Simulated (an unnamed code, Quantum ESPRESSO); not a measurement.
# honeycomb SiGe, 1 layer: biaxial strain by an ASE script, part 2 of 3

Wanted: deformation of the bands of honeycomb SiGe, 1 layer, driven from Python.

Quantum ESPRESSO 7.5; plane-wave DFT, PBE, GBRV ultrasoft pseudopotentials; geometry by the unnamed code with PAW datasets.

So far: The structure; Geometry from the unnamed code.

### 3. The script

Under ESM bc1 levels count from the vacuum, or from the mean of the two vacuum levels where the sheet has a dipole, so band edges at unlike strains can be compared.

Level of this step: plane-wave DFT, PBE, GBRV ultrasoft pseudopotentials (Quantum ESPRESSO 7.5).

File run.py:

```python
import json
import numpy as np
from ase import Atoms
from ase.calculators.espresso import Espresso, EspressoProfile

profile = EspressoProfile(command='mpirun -n 2 pw.x -nk 2', pseudo_dir='../pseudo')
pseudopotentials = {'Ge': 'ge_pbe_v1.4.uspp.F.UPF', 'Si': 'si_pbe_v1.uspp.F.UPF'}
system = {'ecutwfc': 40, 'ecutrho': 200, 'occupations': 'smearing', 'smearing': 'fd', 'degauss': 0.002}


def calculator(name, kpts, **extra):
    data = dict(control=dict(tprnfor=True, verbosity='high', disk_io='none'),
                system=system | extra,
                electrons=dict(conv_thr=1e-09, mixing_beta=0.4, mixing_mode='plain',
                               electron_maxstep=100))
    return Espresso(profile=profile, directory=name, pseudopotentials=pseudopotentials, kpts=kpts, input_data=data)


def centre(atoms):
    z = atoms.positions[:, 2]
    atoms.positions[:, 2] -= (z.max() + z.min()) / 2  # ESM wants the slab about z = 0
    return atoms

sheet = Atoms(
    ['Ge', 'Si'],
    scaled_positions=[
        [0.6666666667, 0.3333333333, 0.4813956679],
        [0.3333333333, 0.6666666667, 0.5186043321]],
    cell=[
        [3.941170681332, 0.000000000000, 0.000000000000],
        [-1.970585340666, 3.413153930684, 0.000000000000],
        [0.000000000000, 0.000000000000, 15.580000000000]],
    pbc=True)

rows = []
for strain in [-0.03, -0.015, 0.0, 0.015, 0.03]:
    atoms = sheet.copy()
    atoms.set_cell(sheet.cell.array * [[1 + strain], [1 + strain], [1]], scale_atoms=True)
    atoms = centre(atoms)
    atoms.calc = calculator(f's{strain:+.3f}', (12, 12, 1), assume_isolated='esm', esm_bc='bc1', nbnd=13)
    energy = atoms.get_potential_energy()
    levels = np.array([atoms.calc.get_eigenvalues(kpt=i) for i in range(len(atoms.calc.get_ibz_k_points()))])
    top, bottom = levels[:, 8].max(), levels[:, 9].min()
    direct = (levels[:, 9] - levels[:, 8]).min()
    rows.append([strain, energy, top, bottom, direct])
    print(f'strain {strain:+.3f}: E = {energy:.5f} eV, valence top {top:.3f}, conduction bottom {bottom:.3f}, '
          f'gap {bottom - top:.3f}, least direct gap {direct:.3f} eV')

x, energy, top, bottom, direct = np.array(rows).T
area = np.linalg.norm(np.cross(*sheet.cell[:2]))
stiffness = np.polyfit(x, energy, 2)[0] / area * 16.0218  # C11 + C12, heights clamped
print(f'valence and conduction edges move by {np.polyfit(x, top, 1)[0]:.2f} and {np.polyfit(x, bottom, 1)[0]:.2f} eV per unit biaxial strain')
print(f'C11 + C12 with clamped heights: {stiffness:.1f} N/m')
json.dump(dict(rows=rows, stiffness=stiffness), open('result.json', 'w'))
```

On the command line:

```
$ OMP_NUM_THREADS=1 python run.py
```

The log of the run:

```text
strain -0.030: E = -3036.18844 eV, valence top -4.498, conduction bottom -4.481, gap 0.017, least direct gap 0.017 eV
strain -0.015: E = -3036.24117 eV, valence top -4.520, conduction bottom -4.510, gap 0.010, least direct gap 0.010 eV
strain +0.000: E = -3036.25693 eV, valence top -4.538, conduction bottom -4.535, gap 0.003, least direct gap 0.003 eV
strain +0.015: E = -3036.24096 eV, valence top -4.555, conduction bottom -4.552, gap 0.003, least direct gap 0.003 eV
strain +0.030: E = -3036.19789 eV, valence top -4.571, conduction bottom -4.563, gap 0.008, least direct gap 0.008 eV
valence and conduction edges move by -1.21 and -1.38 eV per unit biaxial strain
C11 + C12 with clamped heights: 84.4 N/m
```

Hardware: 2 MPI ranks of Arm Neoverse V1, shared host.

The input that ASE wrote for the first run, and its log:

```
&CONTROL
   verbosity        = 'high'
   tprnfor          = .true.
   disk_io          = 'none'
   pseudo_dir       = '../pseudo'
/
&SYSTEM
   nbnd             = 13
   ecutwfc          = 40
   ecutrho          = 200
   occupations      = 'smearing'
   degauss          = 0.002
   smearing         = 'fd'
   assume_isolated  = 'esm'
   esm_bc           = 'bc1'
   ntyp             = 2
   nat              = 2
   ibrav            = 0
/
&ELECTRONS
   electron_maxstep = 100
   conv_thr         = 1e-09
   mixing_mode      = 'plain'
   mixing_beta      = 0.4
/
&IONS
/
&CELL
/
&FCP
/
&RISM
/
ATOMIC_SPECIES
Ge 72.63 ge_pbe_v1.4.uspp.F.UPF
Si 28.085 si_pbe_v1.uspp.F.UPF

K_POINTS automatic
12 12 1  0 0 0

CELL_PARAMETERS angstrom
3.82293556089204 0.00000000000000 0.00000000000000
-1.91146778044602 3.31075931276348 0.00000000000000
0.00000000000000 0.00000000000000 15.58000000000000

ATOMIC_POSITIONS angstrom
Ge 1.9114677806 1.1035864375 -0.2898554941  
Si -0.0000000002 2.2071728753 0.2898554941
```

```text
Program PWSCF v.7.5 starts
[citation notice left out]

     Parallel version (MPI & OpenMP), running on       2 processor cores
     Number of MPI processes:                 2
     Threads/MPI process:                     1

     MPI processes distributed on     1 nodes
[... 1 line left out ...]

Warning: card &CELL ignored
Warning: card &FCP ignored
Warning: card &RISM ignored

     Current dimensions of program PWSCF are:
     Max number of different atomic species (ntypx) = 10
     Max number of k-points (npk) =  40000
     Max angular momentum in pseudopotentials (lmaxx) =  4
     Message from routine setup:
     using ibrav=0 with symmetry is DISCOURAGED, use correct ibrav instead

     K-points division:     npool     =       2
     Subspace diagonalization in iterative solution of the eigenvalue problem:
     a serial algorithm will be used

     G-vector sticks info
     --------------------
     sticks:   dense  smooth     PW     G-vecs:    dense   smooth      PW
     Sum         721     583    163                63529    45617    7343

     Using Slab Decomposition

     bravais-lattice index     =            0
     lattice parameter (alat)  =       7.2243  a.u.
     unit-cell volume          =    1330.7260 (a.u.)^3
     number of atoms/cell      =            2
     number of atomic types    =            2
     number of electrons       =        18.00
     number of Kohn-Sham states=           13
     kinetic-energy cutoff     =      40.0000  Ry
     charge density cutoff     =     200.0000  Ry
     scf convergence threshold =      1.0E-09
     mixing beta               =       0.4000
     number of iterations used =            8  plain     mixing
     Exchange-correlation= SLA  PW   PBE  PBE
                           (   1   4   3   4   0   0   0)

     Effective Screening Medium Method
     =================================
     Boundary Conditions: Vacuum-Slab-Vacuum
     total charge in unit cell        =   0.0000
     grid points for fit at edges     =        4

[... 10 lines left out ...]
     PseudoPot. # 1 for Ge read from file:
     ../pseudo/ge_pbe_v1.4.uspp.F.UPF
     Pseudo is Ultrasoft + core correction, Zval = 14.0
     Generated by new atomic code, or converted to UPF format
     Using radial grid of  873 points,  6 beta functions with:
                l(1) =   0
                l(2) =   0
                l(3) =   1
                l(4) =   1
                l(5) =   2
                l(6) =   2
     Q(r) pseudized with  8 coefficients,  rinner =    1.400   1.400   1.400
                                                       1.400   1.400

     PseudoPot. # 2 for Si read from file:
     ../pseudo/si_pbe_v1.uspp.F.UPF
     Pseudo is Ultrasoft + core correction, Zval =  4.0
     Generated by new atomic code, or converted to UPF format
     Using radial grid of  899 points,  6 beta functions with:
                l(1) =   0
[... 364 lines left out ...]

[... 1 line left out ...]

     total energy              =    -223.15575408 Ry
     estimated scf accuracy    <          3.6E-09 Ry

     iteration # 12     ecut=    40.00 Ry     beta= 0.40
[... 1 line left out ...]

[... 1 line left out ...]
------------------
[... 1 line left out ...]

     negative rho (up, down):  4.689E-04 0.000E+00

[... 1 line left out ...]

     End of self-consistent calculation

          k = 0.0000 0.0000 0.0000 (  5729 PWs)   bands (ev):

   -28.8178 -28.8045 -28.8045 -28.7747 -28.7747 -16.1260  -7.9266  -5.1995
    -5.1995  -2.6126  -2.0931  -0.8017  -0.8017

     occupation numbers
     1.0000   1.0000   1.0000   1.0000   1.0000   1.0000   1.0000   1.0000
     1.0000   0.0000   0.0000   0.0000   0.0000

[... 108 lines left out ...]

     the Fermi energy is    -4.4890 ev

!    total energy              =    -223.15575408 Ry
     estimated scf accuracy    <          1.6E-10 Ry
     smearing contrib. (-TS)   =      -0.00007566 Ry
     internal energy E=F+TS    =    -223.15567842 Ry

     The total energy is F=E-TS. E is the sum of the following terms:
     one-electron contribution =     -31.68920833 Ry
     hartree contribution      =      22.60646308 Ry
     xc contribution           =     -62.53621464 Ry
     ewald contribution        =    -151.53671853 Ry

     convergence has been achieved in  12 iterations

     negative rho (up, down):  4.689E-04 0.000E+00

     Forces acting on atoms (cartesian axes, Ry/au):

     atom    1 type  1   force =     0.00000000    0.00000000   -0.00839962
     atom    2 type  2   force =     0.00000000    0.00000000    0.00835307
     The non-local contrib.  to forces
     atom    1 type  1   force =     0.00000000    0.00000000    0.15786183
     atom    2 type  2   force =     0.00000000    0.00000000   -0.02179715
     The ionic contribution  to forces
     atom    1 type  1   force =    -0.00000000    0.00000000   -7.02232273
     atom    2 type  2   force =     0.00000000   -0.00000000    7.02232273
     The local contribution  to forces
     atom    1 type  1   force =    -0.00000006    0.00000004    6.84877523
     atom    2 type  2   force =    -0.00000000    0.00000000   -6.99288321
     The core correction contribution to forces
     atom    1 type  1   force =    -0.00000001    0.00000000    0.00735707
     atom    2 type  2   force =    -0.00000000    0.00000000    0.00072276
     The Hubbard contrib.    to forces
     atom    1 type  1   force =     0.00000000    0.00000000    0.00000000
     atom    2 type  2   force =     0.00000000    0.00000000    0.00000000
     The SCF correction term to forces
     atom    1 type  1   force =    -0.00000000    0.00000000   -0.00007101
     atom    2 type  2   force =     0.00000000   -0.00000000   -0.00001205

     Total force =     0.011846     Total SCF correction =     0.000072
     Message from routine punch:
     Nothing written, as per user request (disk_io='none')

[... 1 line left out ...]

[... 1 line left out ...]

[... 1 line left out ...]

[... 3 lines left out ...]

[... 1 line left out ...]

[... 2 lines left out ...]

[... 1 line left out ...]

[... 1 line left out ...]

=------------------------------------------------------------------------------=
   JOB DONE.
=------------------------------------------------------------------------------=
```

Numbers from this step:

```
biaxial stiffness : 84.44 N/m
```

Band edge from the vacuum level against biaxial strain:

| biaxial strain (%) | valence top (eV) | conduction bottom (eV) |
| --- | --- | --- |
| -3.00 | -4.50 | -4.48 |
| -1.50 | -4.52 | -4.51 |
| 0.00 | -4.54 | -4.53 |
| 1.50 | -4.55 | -4.55 |
| 3.00 | -4.57 | -4.56 |

Table of gap by biaxial strain:

| biaxial strain (%) | on the mesh (eV) | least direct (eV) |
| --- | --- | --- |
| -3.00 | 0.0171 | 0.0171 |
| -1.50 | 0.0096 | 0.0096 |
| 0.00 | 0.0029 | 0.0029 |
| 1.50 | 0.0029 | 0.0029 |
| 3.00 | 0.008 | 0.008 |

Table of energy over the lowest by biaxial strain:

| biaxial strain (%) | energy over the lowest (meV) |
| --- | --- |
| -3.00 | 68.5 |
| -1.50 | 15.8 |
| 0.00 | 0 |
| 1.50 | 16.0 |
| 3.00 | 59.0 |

### 4. Running the series: RPBE, GBRV ultrasoft

Level of this step: plane-wave DFT, RPBE, GBRV ultrasoft pseudopotentials made under PBE (Quantum ESPRESSO 7.5). input_dft overrides the functional of the files.

run.py, as its differences from the input of step 3:

```diff
@@ -7,3 +7,3 @@
 pseudopotentials = {'Ge': 'ge_pbe_v1.4.uspp.F.UPF', 'Si': 'si_pbe_v1.uspp.F.UPF'}
-system = {'ecutwfc': 40, 'ecutrho': 200, 'occupations': 'smearing', 'smearing': 'fd', 'degauss': 0.002}
+system = {'ecutwfc': 40, 'ecutrho': 200, 'input_dft': 'rpbe', 'occupations': 'smearing', 'smearing': 'fd', 'degauss': 0.002}
```

On the command line:

```
$ OMP_NUM_THREADS=1 python run.py
```

The log of the run:

```text
strain -0.030: E = -3038.02403 eV, valence top -4.407, conduction bottom -4.404, gap 0.003, least direct gap 0.003 eV
strain -0.015: E = -3038.09096 eV, valence top -4.436, conduction bottom -4.427, gap 0.010, least direct gap 0.010 eV
strain +0.000: E = -3038.12032 eV, valence top -4.461, conduction bottom -4.445, gap 0.016, least direct gap 0.016 eV
strain +0.015: E = -3038.11740 eV, valence top -4.482, conduction bottom -4.460, gap 0.021, least direct gap 0.021 eV
strain +0.030: E = -3038.08684 eV, valence top -4.498, conduction bottom -4.471, gap 0.026, least direct gap 0.026 eV
valence and conduction edges move by -1.51 and -1.12 eV per unit biaxial strain
C11 + C12 with clamped heights: 85.9 N/m
```

This step gave:

| Property | Result |
| --- | --- |
| biaxial stiffness | 85.92 N/m |

The band edge from the vacuum level by biaxial strain:

| biaxial strain (%) | valence top (eV) | conduction bottom (eV) |
| --- | --- | --- |
| -3.00 | -4.41 | -4.40 |
| -1.50 | -4.44 | -4.43 |
| 0.00 | -4.46 | -4.45 |
| 1.50 | -4.48 | -4.46 |
| 3.00 | -4.50 | -4.47 |

Gap against biaxial strain:

| biaxial strain (%) | on the mesh (eV) | least direct (eV) |
| --- | --- | --- |
| -3.00 | 0.0027 | 0.0027 |
| -1.50 | 0.0098 | 0.0098 |
| 0.00 | 0.016 | 0.016 |
| 1.50 | 0.0214 | 0.0214 |
| 3.00 | 0.0261 | 0.0261 |

The energy over the lowest by biaxial strain:

| biaxial strain (%) | energy over the lowest (meV) |
| --- | --- |
| -3.00 | 96.3 |
| -1.50 | 29.4 |
| 0.00 | 0 |
| 1.50 | 2.92 |
| 3.00 | 33.5 |

(Part 2 of 3 ends here.)

[Logs are printed without paths, hosts, clocks, repeated set-up lines and the standing remarks that a program may print on its own settings, such as how far it seeks lower states.]

[Hosts, paths, dates, database ids (printed as entryN), source tags and the programs' standing remarks are cut or masked in the printed files.]

[Maps of the electrostatic potential energy from the unnamed code leave out the sawtooth potential of an applied field or a dipole correction, so their vacuum need not be flat; planar profiles and work functions include it.]
